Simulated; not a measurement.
# What RbLiPdC2 (built on the sites of a database entry of Rb2PdC2) distorts into

Aim: this structure of RbLiPdC2 (built on the sites of a database entry of Rb2PdC2) is to be tested for unstable modes, and one is followed downhill.

Calculated with an electronic-structure code; DFT RPBE, scalar-relativistic, plane waves, PAW.

This is a report of a sequence of runs, with most program output left out.

The structure was built from a prototype and need not be the compound's stable phase.

**1. The structure**

It takes space group P3m1 (No. 156, trigonal). The conventional cell has a = 5.119 Å, b = 5.119 Å, c = 5.284 Å, α = 90.00°, β = 90.00°, γ = 120.00°. Nearest to Rb lie 6 C at 2.97 to 3.13 Å. Nearest to Li lie 3 Pd at 2.99 Å. Nearest to Pd lie 2 C at 1.99 to 2.02 Å and 3 Li at 2.99 Å. Nearest to C lie 1 C at 1.27 Å and 1 Pd at 2.02 Å and 3 Rb at 2.97 Å. C has 1 C at 1.27 Å and 1 Pd at 1.99 Å and 3 Rb at 3.13 Å nearest. Farther neighbours are not listed.

**2. The dispersion**

The cell comes from relaxations at this level that are not shown. Stability and thermal properties need the whole zone. Linear response on a 3×3×2 q mesh gives force constants as far as a supercell of that size would, and the tensors from the zone-centre run are typed in so that the long-range dipole term is interpolated apart.

Input file input.yaml:

```yaml
crystal:
  lattice:
    - [5.1190258016, -3.0861e-06, 0.0]
    - [-2.5595102282, 4.4332079299, 0.0]
    - [0.0, 0.0, 5.2840897053]
  atoms:
    - { symbol: Rb, position: [0.3333333333, 0.6666666667, 0.3590777964] }
    - { symbol: Li, position: [0.6666666667, 0.3333333333, 0.8474530493] }
    - { symbol: Pd, position: [0.0, 0.0, -0.0702866388] }
    - { symbol: C, position: [0.0, 0.0, 0.311581815] }
    - { symbol: C, position: [0.0, 0.0, 0.5521739781] }
kpoints:
  mp_grid: { grid: [6, 6, 4] }
hamiltonian:
  xc: rpbe
scf:
  occupations: { method: fixed }
output:
  eigenvalues: true
phonons:
  method: dfpt
  qmesh: [3, 3, 2]
  temperatures: { t_max: 1000, t_step: 50 }
  qpath:
    path:
      - [[0.0, 0.0, 0.0], [0.5, 0.0, 0.0], [0.33333333, 0.33333333, 0.0], [0.0, 0.0, 0.0], [0.0, 0.0, 0.5], [0.5, 0.0, 0.5], [0.33333333, 0.33333333, 0.5], [0.0, 0.0, 0.5]]
      - [[0.5, 0.0, 0.5], [0.5, 0.0, 0.0]]
      - [[0.33333333, 0.33333333, 0.5], [0.33333333, 0.33333333, 0.0]]
    npoints: 10
  non_analytic_term:
    high_frequency_dielectric_tensor: [[4.0094, 0.0, 0.0], [0.0, 4.0094, 0.0], [0.0, 0.0, 11.3449]]
    born_effective_charges:
      - { species: Rb, tensor: [[1.2302, 0.0, 0.0], [0.0, 1.2302, 0.0], [0.0, 0.0, 1.1252]] }
      - { species: Li, tensor: [[1.3978, 0.0, 0.0], [0.0, 1.3978, 0.0], [0.0, 0.0, 1.0397]] }
      - { species: Pd, tensor: [[-1.3063, 0.0, 0.0], [0.0, -1.3063, 0.0], [0.0, 0.0, -2.0137]] }
      - { species: C, tensor: [[-0.6561, 0.0, 0.0], [0.0, -0.6561, 0.0], [0.0, 0.0, 0.5158]] }
      - { species: C, tensor: [[-0.6655, 0.0, 0.0], [0.0, -0.6655, 0.0], [0.0, 0.0, -0.6669]] }
    source: "zone-centre run at this cell"
```

On the command line:

```bash
$ dft run input.yaml --threads 8 --pin off --max-ram 14336MiB --backend cpu --events-out ev --progress --plain --runs-dir out
```

Wall time 2.8 min (8 threads of Intel Xeon Platinum 8488C (Sapphire Rapids), shared host); peak memory 1.4 GiB.

A gap read on the k-mesh alone can miss the band edges.

This step gave:

```
gap on the k-mesh                                       : 0.9325 eV
volume per atom                                         : 23.98 Å³
sum-rule residual before enforcement                    : 9.73e-5 eV/Å²
lowest frequency on the path                            : -89.78 cm⁻¹
point group                                             : 3m
highest frequency on the path or at a solved wavevector : 1819 cm⁻¹
highest optical mode at the zone centre (no LO-TO term) : 1818 cm⁻¹
lowest optical zone-centre mode                         : 23.35 cm⁻¹
lowest mode on the q mesh (acoustic modes at Γ apart)   : -88.5 cm⁻¹
```

Frequencies (cm⁻¹) solved at each irreducible wavevector; negative means imaginary. Frequencies by wavevector, by row:

```csv
q in reciprocal lattice units,star,mode 1,mode 2,mode 3,mode 4,mode 13,mode 14,mode 15
0 0 0,1,0,0,0,23.4,366.3,509.1,1818
0 0 -0.5,1,29,29,57.7,63,464.8,565.7,1794
0 0.3333 0,6,-67.1,11.3,31.5,70.8,367.4,508.1,1818
0 0.3333 -0.5,6,-46.2,-24.3,43.4,59.5,464.5,565.6,1789
0.3333 0.3333 0,2,-78,10.1,42.2,48.8,367.1,507.5,1818
0.3333 0.3333 -0.5,2,-88.5,-79.9,64.1,77.5,464.2,565.6,1786
```

Interpolated from a 3×3×2 q mesh, with the LO-TO term (at Γ the limit along the path; where Γ stands inside the path, tables give the limit on arrival). Phonon branches along the path, in cm⁻¹:

```csv
point,branch 1,branch 2,branch 3,branch 4,branch 12,branch 13,branch 14,branch 15
Γ,0,0,0,23,366,368,509,1818
halfway,-55,11,27,55,366,368,508,1818
M,-78,11,36,78,366,367,508,1818
halfway,-76,10,38,59,366,367,508,1818
K,-78,10,42,49,366,367,508,1818
halfway,-48,8,24,32,366,368,508,1818
Γ,0,0,0,23,366,368,509,1818
halfway,-16,-16,51,82,430,430,535,1807
A,29,29,58,63,465,465,566,1794
halfway,-25,-12,50,61,464,465,566,1790
L,-64,-28,39,47,464,464,566,1787
halfway,-81,-64,52,77,464,464,566,1787
H,-88,-80,64,78,464,464,566,1786
halfway,-54,-18,53,65,464,464,566,1790
A,29,29,58,63,465,465,566,1794
jump to L,-64,-28,39,47,464,464,566,1787
halfway,-74,-13,57,63,429,430,534,1803
M,-78,11,36,78,366,367,508,1818
jump to H,-88,-80,64,78,464,464,566,1786
halfway,-89,-57,56,90,429,430,534,1802
K,-78,10,42,49,366,367,508,1818
```

Symmetry leaves 6 wavevectors to solve. The lowest mode among them, the acoustic zeros apart, lies at q = (0.333, 0.333, -0.5) and is imaginary, 88.5i cm⁻¹, so the energy falls along it.

**3. The mode frozen in, largest atomic shift 0 Å**

The mode followed lies at q = (0, 0.333, 0) with frequency 67.1i cm⁻¹, one of the unstable modes though not the softest. At small amplitude the distorted cell has space group no. 1 by a symmetry search on the positions. The undistorted cell that holds it gives the zero of energy on the same k mesh.

System of this step: RbLiPdC2 (built on the sites of a database entry of Rb2PdC2). It takes space group P3m1 (No. 156, trigonal). Conventional cell: a = 5.119 Å, b = 5.119 Å, c = 5.284 Å, α = 90.00°, β = 90.00°, γ = 120.00°. Rb has 6 C at 2.97 to 3.13 Å nearest. Nearest to Li lie 3 Pd at 2.99 Å. Nearest to Pd lie 2 C at 1.99 to 2.02 Å and 3 Li at 2.99 Å. C has 1 C at 1.27 Å and 1 Pd at 2.02 Å and 3 Rb at 2.97 Å nearest. C has 1 C at 1.27 Å and 1 Pd at 1.99 Å and 3 Rb at 3.13 Å nearest. Farther neighbours are not listed.

Input file input.yaml:

```yaml
crystal:
  lattice:
    - [-5.1190258016, 3.0861e-06, 0.0]
    - [0.0, 0.0, -5.2840897053]
    - [-2.5595209187, -13.2996176175, 0.0]
  atoms:
    - { symbol: Rb, position: [0.7777777778, 0.6409222036, 0.4444444444] }
    - { symbol: Rb, position: [0.4444444444, 0.6409222036, 0.1111111111] }
    - { symbol: Rb, position: [0.1111111111, 0.6409222036, 0.7777777778] }
    - { symbol: Li, position: [0.2222222222, 0.1525469507, 0.5555555556] }
    - { symbol: Li, position: [0.8888888889, 0.1525469507, 0.2222222222] }
    - { symbol: Li, position: [0.5555555556, 0.1525469507, 0.8888888889] }
    - { symbol: Pd, position: [0.3333333333, 0.0702866388, 0.3333333333] }
    - { symbol: Pd, position: [0.0, 0.0702866388, 0.0] }
    - { symbol: Pd, position: [0.6666666667, 0.0702866388, 0.6666666667] }
    - { symbol: C, position: [0.3333333333, 0.688418185, 0.3333333333] }
    - { symbol: C, position: [0.0, 0.688418185, 0.0] }
    - { symbol: C, position: [0.6666666667, 0.688418185, 0.6666666667] }
    - { symbol: C, position: [0.3333333333, 0.4478260219, 0.3333333333] }
    - { symbol: C, position: [0.0, 0.4478260219, 0.0] }
    - { symbol: C, position: [0.6666666667, 0.4478260219, 0.6666666667] }
kpoints:
  mp_grid: { grid: [6, 4, 6] }
hamiltonian:
  xc: rpbe
scf:
  occupations: { method: gaussian, width: 0.02 }
output:
  forces: true
  stress: true
  eigenvalues: true
```

Wall time 8.7 s (8 threads); peak memory 1.7 GiB; 67 s of CPU time.

Numbers from this step:

| Quantity | Value |
| --- | --- |
| pressure | 8.30e-5 GPa |
| energy from the undistorted cell | 0 meV/atom |

At this level the gap is 0.93 eV on the k-mesh of the self-consistent run, which can miss the band edges.

**4. The mode frozen in, largest atomic shift 0.45 Å**

The atoms are moved along the unstable eigenvector, the largest shift by 0.45 Å, with the cell fixed.

Input file input.yaml:

```yaml
crystal:
  lattice:
    - [-5.1190258016, 3.0861e-06, 0.0]
    - [0.0, 0.0, -5.2840897053]
    - [-2.5595209187, -13.2996176175, 0.0]
  atoms:
    - { symbol: Rb, position: [0.7726760707, 0.6409222036, 0.4444444444] }
    - { symbol: Rb, position: [0.4639070582, 0.6409222036, 0.1111111111] }
    - { symbol: Rb, position: [0.0967500193, 0.6409222036, 0.7777777778] }
    - { symbol: Li, position: [0.2315660822, 0.1525469507, 0.5555555556] }
    - { symbol: Li, position: [0.9674527193, 0.1525469507, 0.2222222222] }
    - { symbol: Li, position: [0.4676482041, 0.1525469507, 0.8888888889] }
    - { symbol: Pd, position: [0.3280595136, 0.0702866388, 0.3333333333] }
    - { symbol: Pd, position: [0.0168540476, 0.0702866388, 0.0] }
    - { symbol: Pd, position: [0.6550862476, 0.0702866388, 0.6666666667] }
    - { symbol: C, position: [0.325246553, 0.688418185, 0.3333333333] }
    - { symbol: C, position: [0.0216576321, 0.688418185, 0.0] }
    - { symbol: C, position: [0.6530955215, 0.688418185, 0.6666666667] }
    - { symbol: C, position: [0.3222279139, 0.4478260219, 0.3333333333] }
    - { symbol: C, position: [0.0256366498, 0.4478260219, 0.0] }
    - { symbol: C, position: [0.6521350334, 0.4478260219, 0.6666666667] }
kpoints:
  mp_grid: { grid: [6, 4, 6] }
hamiltonian:
  xc: rpbe
scf:
  occupations: { method: gaussian, width: 0.02 }
output:
  forces: true
  stress: true
  eigenvalues: true
```

Elapsed: 15 s, on 8 threads; peak memory 2.1 GiB; 1.9 min of CPU time.

This step gave:

```
pressure                         : 0.2674 GPa
gap on the k-mesh                : 0.9404 eV
energy from the undistorted cell : -1.181 meV/atom
```

The energy, extrapolated to zero smearing, is -1.18 meV/atom against the undistorted cell.

The run ends at a pressure of 0.27 GPa, with forces up to 0.20 eV/Å.

**5. Energy along the mode, all amplitudes (two of the runs are shown above)**

An imaginary frequency means negative curvature, so the energy should fall and then rise again as anharmonic terms take over.

This step gave:

| Item | Value |
| --- | --- |
| depth at the lowest point sampled | 1.181 meV/atom |
| largest atomic shift at that point | 0.45 Å |

Table of energy from the parent by largest atomic shift:

```csv
largest atomic shift (Å),energy from the parent (meV/atom)
0.000,0
0.040,-0.025
0.080,-0.097
0.140,-0.286
0.220,-0.639
0.320,-1.09
0.450,-1.18
0.600,0.609
```

Displacement at unit largest shift by atom:

```csv
atom,x (Å),y (Å),z (Å),size
Rb1,0.06,0.00,0.00,0.06
Rb2,-0.22,0.00,0.00,0.22
Rb3,0.16,0.00,0.00,0.16
Li4,-0.11,0.00,0.00,0.11
Li5,-0.89,0.00,0.00,0.89
Li6,1.00,0.00,0.00,1.00
Pd7,0.06,0.00,0.00,0.06
Pd8,-0.19,0.00,0.00,0.19
Pd9,0.13,0.00,0.00,0.13
C10,0.09,0.00,0.00,0.09
C11,-0.25,0.00,0.00,0.25
C12,0.15,0.00,0.00,0.15
C13,0.13,0.00,0.00,0.13
C14,-0.29,0.00,0.00,0.29
C15,0.17,0.00,0.00,0.17
```

The lowest of the steps tried is at 0.45 Å, 1.18 meV/atom below the parent; the bottom of the well need not coincide with a step.

**6. Relaxing from the distorted cell**

Starting from the lowest point found, all atoms and the cell are let go, so that strain and other modes of the same symmetry can join in.

Edit input.yaml of step 4 so:

```diff
@@ -26,3 +26,3 @@
 scf:
-  occupations: { method: gaussian, width: 0.02 }
+  occupations: { method: fixed }
 output:
@@ -31 +31,6 @@
   eigenvalues: true
+relax:
+  adjacent_minimum: "off"
+  f_tol: 0.002
+  max_steps: 120
+  cell: { stress_tol: 0.03 }
```

It took 10 min on 8 threads; peak memory 2.3 GiB.

The steps of the relaxation (22 of 33):

```csv
step,energy less that of the first step (eV),largest force component (eV/Å),pressure (GPa),volume (Å³)
1,0.0000,0.1806,0.27,359.75
3,-0.1949,0.2698,-0.22,369.29
4,-0.3797,0.3139,-0.24,371.57
6,-0.8566,0.2362,-0.17,374.60
7,-1.1034,0.2032,-0.03,374.31
9,-1.5443,0.3407,0.09,374.36
10,-1.6935,0.3728,0.03,374.76
12,-1.8839,0.0764,0.06,372.40
13,-1.9306,0.0331,-0.05,371.30
15,-1.9938,0.4555,-0.07,364.03
16,-2.0487,0.1657,-0.10,360.18
18,-2.0653,0.1198,-0.01,359.51
19,-2.0859,0.0437,-0.11,358.33
21,-2.0921,0.0873,-0.02,356.85
22,-2.0926,0.0443,-0.03,357.03
24,-2.0937,0.0084,0.00,357.04
25,-2.0938,0.0010,0.00,357.06
27,-2.0938,0.0020,0.00,357.06
28,-2.0938,0.0007,0.00,357.07
30,-2.1218,0.0463,0.02,359.10
31,-2.1229,0.0032,0.00,360.20
33*,-2.1250,0.0010,0.00,359.91
```

Relaxation steps marked * repeat the geometry before them on a plane-wave basis chosen anew for their cell, so energy and pressure can jump there. Other such steps can lie between the rows shown. Relaxation step 17 was tried and not accepted.

```csv
cell as run,before,after,change
a (Å),5.119,5.412,+5.7 %
b (Å),5.284,5.307,+0.4 %
c (Å),13.544,12.531,-7.5 %
α (°),90.00,89.99,-0.0 %
β (°),79.11,89.79,+13.5 %
volume (Å³/atom),23.98,23.99,+0.0 %
```

The atoms that moved most (Å, as changes of fractional coordinates times the final cell):

```csv
atom,dx,dy,dz,length
Li5,-1.719,0.872,-0.815,2.093
Rb2,-1.882,-0.512,-0.596,2.039
Pd9,1.913,-0.191,0.476,1.980
C12,1.902,-0.190,0.469,1.968
C15,1.897,-0.190,0.465,1.962
Rb3,1.526,-0.853,-0.596,1.847
Pd8,-1.525,0.153,0.476,1.605
C11,-1.499,0.150,0.469,1.578
```

The relaxed structure:

```cif
data_structure
_symmetry_space_group_name_H-M 'P 1'
_symmetry_Int_Tables_number 1
_cell_length_a 5.4125
_cell_length_b 5.3066
_cell_length_c 12.5312
_cell_angle_alpha 89.988
_cell_angle_beta 89.790
_cell_angle_gamma 90.001
_cell_volume 359.91
loop_
_atom_site_label
_atom_site_type_symbol
_atom_site_fract_x
_atom_site_fract_y
_atom_site_fract_z
_atom_site_occupancy
Rb1 Rb 0.79997 0.75301 0.50002 1
Rb2 Rb 0.80003 0.75319 0.16669 1
Rb3 Rb 0.79999 0.75324 0.83336 1
Li4 Li 0.29997 0.30604 0.49999 1
Li5 Li 0.30004 0.30617 0.16666 1
Li6 Li 0.29999 0.30621 0.83332 1
Pd7 Pd 0.30002 0.98049 0.33333 1
Pd8 Pd 0.30004 0.98058 0.00000 1
Pd9 Pd 0.29995 0.98053 0.66667 1
C10 C 0.30001 0.59998 0.33333 1
C11 C 0.30003 0.60007 0.00000 1
C12 C 0.29994 0.60002 0.66667 1
C13 C 0.30003 0.36011 0.33332 1
C14 C 0.30004 0.36020 0.99999 1
C15 C 0.29995 0.36016 0.66665 1
```

Numbers from this step:

- pressure: 0.004527 GPa
- gap on the k-mesh: 0.9323 eV
- volume per atom: 23.99 Å³

The distorted start has space group P1; the relaxation ends in P2.

**7. The new phase in its own primitive cell**

The relaxed structure is symmetrised, reduced to its primitive cell and relaxed tightly, as its phonons need.

System of this step: RbLiPdC2 (built on the sites of a database entry of Rb2PdC2). The structure is monoclinic, space group P2 (No. 3). Conventional cell: a = 4.177 Å, b = 5.307 Å, c = 5.412 Å, α = 90.00°, β = 90.21°, γ = 90.00°. Nearest to Rb lie 4 C at 3.51 to 3.52 Å and 2 Li at 3.60 Å and 4 Pd at 3.62 to 3.63 Å. Nearest to Li lie 4 C at 2.11 to 2.61 Å and 2 Pd at 2.71 Å and 2 Rb at 3.60 Å. Nearest to Pd lie 4 C at 2.01 to 3.29 Å and 2 Li at 2.71 Å and 4 Rb at 3.62 to 3.63 Å. C has 1 C at 1.27 Å and 2 Pd at 2.02 to 3.29 Å and 2 Li at 2.61 Å and 4 Rb at 3.51 to 3.52 Å nearest. C has 1 C at 1.27 Å and 1 Pd at 2.01 Å and 2 Li at 2.11 Å nearest. Farther neighbours are not listed.

Input file input.yaml:

```yaml
crystal:
  lattice:
    - [4.1770564053, 0.0, 0.0]
    - [0.0, 5.3065827575, 0.0]
    - [-0.0198192957, 0.0, 5.4124406644]
  atoms:
    - { symbol: Rb, position: [0.5, 0.7531459021, 0.0] }
    - { symbol: Li, position: [0.5, 0.3061417986, 0.5] }
    - { symbol: Pd, position: [0.0, 0.98053254, 0.5] }
    - { symbol: C, position: [0.0, 0.6000228004, 0.5] }
    - { symbol: C, position: [0.0, 0.3601569589, 0.5] }
kpoints:
  mp_grid: { grid: [6, 4, 4] }
hamiltonian:
  xc: rpbe
scf:
  occupations: { method: fixed }
output:
  forces: true
  stress: true
  eigenvalues: true
relax:
  adjacent_minimum: "off"
  f_tol: 0.001
  max_steps: 60
  cell: { stress_tol: 0.01 }
```

Run time: 8.6 s. Hardware: 8 threads; peak memory 0.6 GiB.

Relaxation path:

```csv
step,energy less that of the first step (eV),largest force component (eV/Å),pressure (GPa),volume (Å³)
1,0.0000,0.0011,0.01,119.97
2,0.0000,0.0006,0.00,120.00
3,0.0000,0.0009,0.00,120.06
4,0.0001,0.0629,0.02,120.06
5,0.0000,0.0002,0.00,120.05
6,0.0000,0.0002,0.00,120.03
7*,0.0000,0.0002,0.00,120.03
```

Relaxation steps marked * repeat the geometry before them on a plane-wave basis chosen anew for their cell, so energy and pressure can jump there. Relaxation step 4 was tried and not accepted.

The run keeps the 2 symmetry operations that it works with, so distortions that break them were not tested.

```csv
cell as run,before,after,change
a (Å),4.177,4.178,+0.0 %
b (Å),5.307,5.307,-0.0 %
c (Å),5.412,5.414,+0.0 %
β (°),90.21,90.02,-0.2 %
volume (Å³/atom),23.99,24.01,+0.1 %
```

Final coordinates:

```xyz
5
Lattice="4.1783 0.0000 0.0069 0.0000 5.3065 0.0000 -0.0109 0.0000 5.4137" Properties=species:S:1:pos:R:3 pbc="T T T"
Rb    2.0891    3.9969    0.0035
Li    2.0837    1.6240    2.7103
Pd   -0.0054    5.2033    2.7068
C    -0.0054    3.1841    2.7068
C    -0.0054    1.9113    2.7068
```

Numbers from this step:

| Item | Value |
| --- | --- |
| pressure | 2.28e-4 GPa |
| gap on the k-mesh | 0.9311 eV |
| volume per atom | 24.01 Å³ |
| direct gap on mesh | 0.9311 eV |

The largest force component left is 0.16 meV/Å and the pressure is 0.000 GPa, within the tolerances set. The cell now holds 24.01 Å³/atom.

(Part 1 of 2 ends here.)

[Logs are printed without paths, hosts, clocks, repeated set-up lines and the standing remarks that a program may print on its own settings, such as how far it seeks lower states.]

[Hosts, paths, dates, database ids (printed as entryN), source tags and the programs' standing remarks are cut or masked in the printed files.]
